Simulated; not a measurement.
# (PbS)3(AgBr)1 [001] superlattice, started as rocksalt type: from the cell to its phonons, part 2 of 2

Task: relax (PbS)3(AgBr)1 [001] superlattice, started as rocksalt type, then find its harmonic phonons.

DFT PBEsol, scalar-relativistic, plane waves, PAW.

So far. Step 3 (Bringing the structure to rest, smearing width 0.1 eV): Little changed from the start: no atom moved by 0.005 Å and no cell edge by 0.1 %. The relaxed cell has a = 4.156, c = 11.618 Å (conventional setting).

The structure was built from a prototype and need not be the compound's stable phase.

### Step 4. Tight relaxation

Phonons need a cell at rest on their own settings, so the relaxation is repeated with tight tolerances on forces and stress on the k mesh and occupations of the first response run.

input.yaml

```yaml
crystal:
  lattice:
    - [2.9387984406, 2.9387984406, 0.0]
    - [-2.9387984406, 2.9387984406, 0.0]
    - [0.0, 0.0, 11.6179610849]
  atoms:
    - { symbol: Ag, position: [0.5, 0.5, 0.75] }
    - { symbol: Br, position: [0.0, 0.0, 0.75] }
    - { symbol: Pb, position: [0.0, 0.0, 0.0036972839] }
    - { symbol: Pb, position: [0.5, 0.5, 0.25] }
    - { symbol: Pb, position: [0.0, 0.0, 0.4963027161] }
    - { symbol: S, position: [0.5, 0.5, -0.0141854873] }
    - { symbol: S, position: [0.0, 0.0, 0.25] }
    - { symbol: S, position: [0.5, 0.5, 0.5141854873] }
kpoints:
  mp_grid: { grid: [8, 8, 4] }
hamiltonian:
  xc: pbesol
scf:
  occupations: { method: gaussian, width: 0.1 }
output:
  forces: true
  stress: true
  eigenvalues: true
relax:
  adjacent_minimum: "off"
  f_tol: 0.001
  max_steps: 60
  cell: { stress_tol: 0.01 }
```

Launch:

```bash
dft run input.yaml --threads 8 --pin off --max-ram 14336MiB --backend cpu --events-out ev --progress --plain --runs-dir out
```

Numbers of over 12 decimals in the logs are rounded to 6 here.

Log:

```text
[...]
Crystal: 8 atoms, lattice volume = 200.678 Å³
Basis set: ecut = 420 eV, 3919 PW (Γ), exchange–correlation on 60×60×160 points (8 copies of the dense FFT grid, shifted against one another)
Bands: 52, of which v1, the nominal top of the filled ones, is band 43 counted from 1 (42 counted from 0)
Symmetry: 16 space group operations
[...]
k-points: 45 of 256
[...]
- [-2.9387984406, 2.9387984406, 0.0]
    - [0.0, 0.0, 11.6179610849]
  atoms:
    - { symbol: Ag, position: [0.5, 0.5, 0.75] }
    - { symbol: Br, position: [0.0, 0.0, 0.75] }
    - { symbol: Pb, position: [0.0, 0.0, 0.0036972839] }
    - { symbol: Pb, position: [0.5, 0.5, 0.25] }
    - { symbol: Pb, position: [0.0, 0.0, 0.496303] }
    - { symbol: S, position: [0.5, 0.5, -0.0141854873] }
    - { symbol: S, position: [0.0, 0.0, 0.25] }
    - { symbol: S, position: [0.5, 0.5, 0.5141854873] }
[key lines of the parts left out:]
SCF converged after 9 iterations
Free energy (F): -48181.866135 eV
Fermi energy:    8.936877 eV
P = ⅓ Tr σ = 0.0008 GPa (0.008 kbar)
```

The job ended after 8.8 s (8 threads of Arm Neoverse V2, shared host; peak memory 0.99 GiB).

Little changed from the start: no atom moved by 0.005 Å and no cell edge by 0.1 %.

Numbers from this step:

```yaml
pressure: 7.50e-4 GPa
```

The largest force component left is 0.68 meV/Å and the pressure is 0.001 GPa, within the tolerances set. The cell now holds 25.08 Å³/atom.

### Step 5. Linear response at the zone centre

The zone centre is the only wavevector solved here; it holds the modes that light can see, as far as symmetry allows. No field response is asked, and the gap on the mesh is small against the smearing.

input.yaml, as its differences from that of step 4:

```diff
@@ -21,9 +21,4 @@
 output:
-  forces: true
-  stress: true
   eigenvalues: true
-relax:
-  adjacent_minimum: "off"
-  f_tol: 0.001
-  max_steps: 60
-  cell: { stress_tol: 0.01 }
+phonons:
+  method: dfpt
```

Log:

```text
zone centre: on kpoints.mp_grid the ground state, and the responses unless they are solved on pairs of k-points, stand on 63 of the mesh's 256 k-points, reduced under 4 symmetry operations, with k and −k counted as one. Each operation leaves every solved displacement unchanged or reverses it
[...]
Crystal: 8 atoms, lattice volume = 200.678 Å³
Basis set: ecut = 420 eV, 3919 PW (Γ), exchange–correlation on 60×60×160 points (8 copies of the dense FFT grid, shifted against one another)
Bands: 52, of which v1, the nominal top of the filled ones, is band 43 counted from 1 (42 counted from 0)
Symmetry: 16 space group operations
k-points: 63 of 256 (irreducible under 4 space group operations, time reversal used)
[...]
SCF iter   1: F=—  HF=-48181.885129 eV  |F-HF|=—  |Δ(HF+E_count)|=         —  Δρ=4.73e-3  dr2=8.13e-2  ethr=1.77e-3  ⟨swp⟩=9.0  Hψ=14533  notcnv=0  defer=1
[...]
SCF iter  14: F=-48181.866135 eV  HF=-48181.866135 eV  |F-HF|=7.28e-12  |Δ(HF+E_count)|=  2.18e-11  Δρ=3.14e-8  dr2=2.65e-12  ethr=1.00e-12  ⟨swp⟩=11.5  Hψ=17763  notcnv=0
SCF 1 converged in 14 iterations: F = -48181.866135 eV  dr2 = 2.65e-12
[...]
DFPT response loops at Γ: preconditioner auto → Kerker (q_TF=auto, 2.369 Å⁻¹) (partly filled bands, converged f_vac=0.001); β = 1.00, the filter's whole step (`scf.mixing.beta` (0.50) is not read by the response loops under this deck's `scf.mixing.preconditioner`; to damp them name `kerker` or `kerker_dos`, under which they read `scf.mixing.beta`, and type it under 1.00, their step now; both keys bind the ground state too); Broyden in place of MSR1
SCF converged after 14 iterations
Free energy (F): -48181.866135 eV
[...]
Internal energy: -48181.865253 eV  (E = F + TS)
E sigma→0 (E₀):  -48181.865694 eV
Entropy (-TS):   -0.000882 eV (-0.110 meV/atom)
Fermi energy:    8.936877 eV
[...]
--- Band table (eV; the first three rows and the last of 63) ---
  k-point 0: bands = [... 39 lower, 6.3866, 6.3866, 6.5047, 6.7344, 10.0510, 11.4433, 11.5737, 12.4390, ... 5 higher]
  k-point 1: bands = [... 39 lower, 6.4127, 6.4127, 6.6386, 6.9281, 10.0362, 11.1540, 12.4467, 12.4624, ... 5 higher]
  k-point 2: bands = [... 39 lower, 6.4335, 6.4335, 6.7073, 7.1676, 9.6905, 12.1725, 12.3379, 12.4549, ... 5 higher]
  k-point 62: bands = [... 39 lower, 5.6251, 5.8967, 6.4214, 6.8091, 9.9645, 12.2706, 12.2706, 12.5305, ... 5 higher]
--- Phonons (Γ-DFPT): 12 representative perturbations + reference, on 63 of 256 k-points (Σ response iterations 39) ---
  k mesh reduced under 4 symmetry operations, with k and −k counted as one. Each operation leaves every solved displacement unchanged or reverses it
  ASR residual: 9.295e-5 → 0.000e0 eV/Å²; symmetrization residual: 1.731e-5 eV/Å²
  ASR residual per site (eV/Å²): 4.17e-5 9.29e-5 1.41e-5 6.55e-5 1.41e-5 2.14e-5 5.54e-5 2.14e-5
  Γ frequencies (cm⁻¹): 0.00 0.00 0.00 25.53 25.53 27.20 27.20 28.65 39.12 39.12 61.63 61.63 61.65 85.84 92.00 92.00 92.42 97.85 97.85 103.93 103.93 131.79 158.91 214.34
  non-analytic LO–TO correction: not included (Born effective charges unavailable; polar crystals: no LO–TO splitting at Γ)
```

Elapsed: 1.9 min, on 8 threads; peak memory 2.6 GiB; 15 min of CPU time.

Reading the cycles: dr2 is the Hartree energy of the density residual (eV), the measure of convergence; HF is the Harris–Foulkes estimate of the energy, which meets the free energy F at convergence.

This step gave:

```yaml
sum_rule_residual_before_enforcement: 9.29e-5 eV/Å²
point_group: 4/mmm
highest_optical_mode_at_the_zone_centre_no_lo_to_term: 214.3 cm⁻¹
lowest_optical_zone_centre_mode: 25.53 cm⁻¹
```

Without the LO-TO term. Patterns of degenerate modes are one choice out of their space. Modes at Γ, with each element's share of the kinetic energy:

| mode | frequency (cm⁻¹) | symmetry | Ag % | Br % | Pb % | S % |
| --- | --- | --- | --- | --- | --- | --- |
| 1 | 0.0 | acoustic | 12 | 9 | 69 | 11 |
| 2 | 0.0 | acoustic | 12 | 9 | 69 | 11 |
| 3 | 0.0 | acoustic | 12 | 9 | 69 | 11 |
| 4 | 25.5 | Eu | 43 | 33 | 24 | 1 |
| 5 | 25.5 | Eu | 43 | 33 | 24 | 1 |
| 6 | 27.2 | Eg | 0 | 0 | 96 | 4 |
| 7 | 27.2 | Eg | 0 | 0 | 96 | 4 |
| 8 | 28.6 | A2u | 52 | 11 | 32 | 6 |
| 9 | 39.1 | Eu | 2 | 0 | 92 | 6 |
| 10 | 39.1 | Eu | 2 | 0 | 92 | 6 |
| 11 | 61.6 | Eu | 37 | 31 | 4 | 28 |
| 12 | 61.6 | Eu | 37 | 31 | 4 | 28 |
| 13 | 61.6 | A2u | 33 | 0 | 57 | 10 |
| 14 | 85.8 | A1g | 0 | 0 | 89 | 11 |
| 15 | 92.0 | Eu | 6 | 26 | 5 | 62 |
| 16 | 92.0 | Eu | 6 | 26 | 5 | 62 |
| 17 | 92.4 | A2u | 1 | 1 | 24 | 74 |
| 18 | 97.8 | Eg | 0 | 0 | 4 | 96 |
| 19 | 97.8 | Eg | 0 | 0 | 4 | 96 |
| 20 | 103.9 | Eu | 0 | 2 | 6 | 92 |
| 21 | 103.9 | Eu | 0 | 2 | 6 | 92 |
| 22 | 131.8 | A2u | 2 | 66 | 17 | 15 |
| 23 | 158.9 | A1g | 0 | 0 | 11 | 89 |
| 24 | 214.3 | A2u | 0 | 14 | 2 | 85 |

Displacements in mode 5 (25.5 cm⁻¹), the largest set to 1:
```
Ag1  0.44  0.99  0.00
Br2  0.44  1.00  0.00
Pb3 -0.15 -0.34  0.00
Pb4 -0.10 -0.22  0.00
Pb5 -0.15 -0.34  0.00
S6   0.05  0.12  0.00
S7  -0.08 -0.17  0.00
S8   0.05  0.12  0.00
```

Displacements in mode 6 (27.2 cm⁻¹), the largest set to 1:
```
Ag1  0.00  0.00  0.00
Br2  0.00  0.00  0.00
Pb3 -1.00 -0.68  0.00
Pb4  0.00  0.00  0.00
Pb5  1.00  0.68  0.00
S6  -0.55 -0.37  0.00
S7   0.00  0.00  0.00
S8   0.55  0.37  0.00
```

Before it was imposed, the acoustic sum rule was missed by 9.3e-5 eV/Å². Small misses are needed for a sound result but don't prove that mesh and cutoff are converged. The lowest optical mode is real, 25.5 cm⁻¹.

### Step 6. Another isotope, element Ag, natural mass 107.868 amu

An isotope changes the mass and not the force constants, so no new electronic calculation is needed; the shifts show which modes move this element.

The same force constants with the mass of Ag changed from 107.868 to 108.905 u (phonopy, no LO-TO term). Both lists are sorted by frequency; levels can cross, so a row need not hold one and the same mode. Modes under 3 cm⁻¹ are left out. Isotope shifts, by row:

| q | rank | natural mass (cm⁻¹) | changed mass (cm⁻¹) |
| --- | --- | --- | --- |
| 0 0 0 | 4 | 25.53 | 25.48 |
| 0 0 0 | 5 | 25.53 | 25.48 |
| 0 0 0 | 6 | 27.2 | 27.2 |
| 0 0 0 | 7 | 27.2 | 27.2 |
| 0 0 0 | 8 | 28.65 | 28.58 |
| 0 0 0 | 9 | 39.12 | 39.11 |
| 0 0 0 | 10 | 39.12 | 39.11 |
| 0 0 0 | 11 | 61.63 | 61.52 |
| 0 0 0 | 12 | 61.63 | 61.52 |
| 0 0 0 | 13 | 61.65 | 61.55 |
| 0 0 0 | 14 | 85.84 | 85.84 |
| 0 0 0 | 15 | 92 | 91.97 |
| 0 0 0 | 16 | 92 | 91.97 |
| 0 0 0 | 17 | 92.42 | 92.41 |
| 0 0 0 | 18 | 97.85 | 97.85 |
| 0 0 0 | 19 | 97.85 | 97.85 |
| 0 0 0 | 20 | 103.9 | 103.9 |
| 0 0 0 | 21 | 103.9 | 103.9 |
| 0 0 0 | 22 | 131.8 | 131.8 |
| 0 0 0 | 23 | 158.9 | 158.9 |
| 0 0 0 | 24 | 214.3 | 214.3 |

A mode of this element alone would shift by -0.48 %. The highest zone-centre frequency without the field goes from 214.3 to 214.3 cm⁻¹ (+0.0 %). The product of the frequency ratios over all optical modes at Γ is 0.987; the product rule, (m/m′)^(3k/2) (M′/M)^(3/2) with k = 1 such atoms and M the mass of the cell, gives 0.987.

### Step 7. Isotope substitution, element Br, natural mass 79.904 amu

The same for Br, from 79.90 to 80.92 u.

A mode of this element alone would shift by -0.63 %. The highest zone-centre frequency without the field goes from 214.3 to 214.2 cm⁻¹ (-0.1 %). The product of the frequency ratios over all optical modes at Γ is 0.983; the product rule, (m/m′)^(3k/2) (M′/M)^(3/2) with k = 1 such atoms and M the mass of the cell, gives 0.983.

### Step 8. Isotope substitution, element Pb, natural mass 207.2 amu

The same for Pb, from 207.20 to 203.97 u.

The same force constants with the mass of Pb changed from 207.200 to 203.973 u (phonopy, no LO-TO term). Both lists are sorted by frequency; levels can cross, so a row need not hold one and the same mode. Modes under 3 cm⁻¹ are left out. Isotope shifts, by row:

| q | rank | natural mass (cm⁻¹) | changed mass (cm⁻¹) |
| --- | --- | --- | --- |
| 0 0 0 | 4 | 25.53 | 25.58 |
| 0 0 0 | 5 | 25.53 | 25.58 |
| 0 0 0 | 6 | 27.2 | 27.41 |
| 0 0 0 | 7 | 27.2 | 27.41 |
| 0 0 0 | 8 | 28.65 | 28.72 |
| 0 0 0 | 9 | 39.12 | 39.4 |
| 0 0 0 | 10 | 39.12 | 39.4 |
| 0 0 0 | 11 | 61.63 | 61.65 |
| 0 0 0 | 12 | 61.63 | 61.65 |
| 0 0 0 | 13 | 61.65 | 61.93 |
| 0 0 0 | 14 | 85.84 | 86.44 |
| 0 0 0 | 15 | 92 | 92.04 |
| 0 0 0 | 16 | 92 | 92.04 |
| 0 0 0 | 17 | 92.42 | 92.59 |
| 0 0 0 | 18 | 97.85 | 97.88 |
| 0 0 0 | 19 | 97.85 | 97.88 |
| 0 0 0 | 20 | 103.9 | 104 |
| 0 0 0 | 21 | 103.9 | 104 |
| 0 0 0 | 22 | 131.8 | 132 |
| 0 0 0 | 23 | 158.9 | 159.1 |
| 0 0 0 | 24 | 214.3 | 214.4 |

A mode of this element alone would shift by +0.79 %. The highest zone-centre frequency without the field goes from 214.3 to 214.4 cm⁻¹ (+0.0 %). The product of the frequency ratios over all optical modes at Γ is 1.056; the product rule, (m/m′)^(3k/2) (M′/M)^(3/2) with k = 3 such atoms and M the mass of the cell, gives 1.056.

### Step 9. Isotope substitution, element S, natural mass 32.06 amu

The same for S, from 32.06 to 33.97 u.

The same force constants with the mass of S changed from 32.060 to 33.968 u (phonopy, no LO-TO term). Both lists are sorted by frequency; levels can cross, so a row need not hold one and the same mode. Modes under 3 cm⁻¹ are left out. Isotope shifts, by row:

| q | rank | natural mass (cm⁻¹) | changed mass (cm⁻¹) |
| --- | --- | --- | --- |
| 0 0 0 | 4 | 25.53 | 25.53 |
| 0 0 0 | 5 | 25.53 | 25.53 |
| 0 0 0 | 6 | 27.2 | 27.16 |
| 0 0 0 | 7 | 27.2 | 27.16 |
| 0 0 0 | 8 | 28.65 | 28.6 |
| 0 0 0 | 9 | 39.12 | 39.05 |
| 0 0 0 | 10 | 39.12 | 39.05 |
| 0 0 0 | 11 | 61.63 | 61.1 |
| 0 0 0 | 12 | 61.63 | 61.1 |
| 0 0 0 | 13 | 61.65 | 61.46 |
| 0 0 0 | 14 | 85.84 | 85.55 |
| 0 0 0 | 15 | 92 | 90.39 |
| 0 0 0 | 16 | 92 | 90.39 |
| 0 0 0 | 17 | 92.42 | 90.47 |
| 0 0 0 | 18 | 97.85 | 95.19 |
| 0 0 0 | 19 | 97.85 | 95.19 |
| 0 0 0 | 20 | 103.9 | 101.2 |
| 0 0 0 | 21 | 103.9 | 101.2 |
| 0 0 0 | 22 | 131.8 | 131.2 |
| 0 0 0 | 23 | 158.9 | 154.9 |
| 0 0 0 | 24 | 214.3 | 209.2 |

A mode of this element alone would shift by -2.85 %. The highest zone-centre frequency without the field goes from 214.3 to 209.2 cm⁻¹ (-2.4 %). The product of the frequency ratios over all optical modes at Γ is 0.778; the product rule, (m/m′)^(3k/2) (M′/M)^(3/2) with k = 3 such atoms and M the mass of the cell, gives 0.778.

### Step 10. What came out

* space group after relaxation (within 0.01 Å): P4/mmm
* volume per atom: 25.1 Å³
* gap on the k-mesh: 0.0281 eV
* highest optical mode at the zone centre (no LO-TO term): 214 cm⁻¹
* lowest optical zone-centre mode: 25.5 cm⁻¹
* imaginary modes at Γ (the only wavevector solved): none

**Reading.** The structure is stable against zone-centre distortions, since no mode there is imaginary; other wavevectors were not solved, so zone-boundary instabilities are untested. The optical modes at Γ span 26 to 214 cm⁻¹. No dispersion was computed. The highest mode in this list at Γ, 214.3 cm⁻¹, is mostly motion of S (85 % of the kinetic energy). With no gap, or one that is small against the smearing, the frequencies hang on the k mesh and the smearing, most of all near Kohn anomalies. A semilocal functional can close a gap that the real compound would have, so the metallic treatment may be an artefact of the level. Spin-orbit coupling is left out, which can matter for the heavy elements here. The starting cell was built on a prototype and not taken from a measurement, so the phase need not exist. These are harmonic frequencies at zero temperature: anharmonic shifts, linewidths and thermal expansion are left out.

[Logs are printed without paths, hosts, clocks, repeated set-up lines and the standing remarks that a program may print on its own settings, such as how far it seeks lower states.]

[Hosts, paths, dates, database ids (printed as entryN), source tags and the programs' standing remarks are cut or masked in the printed files.]
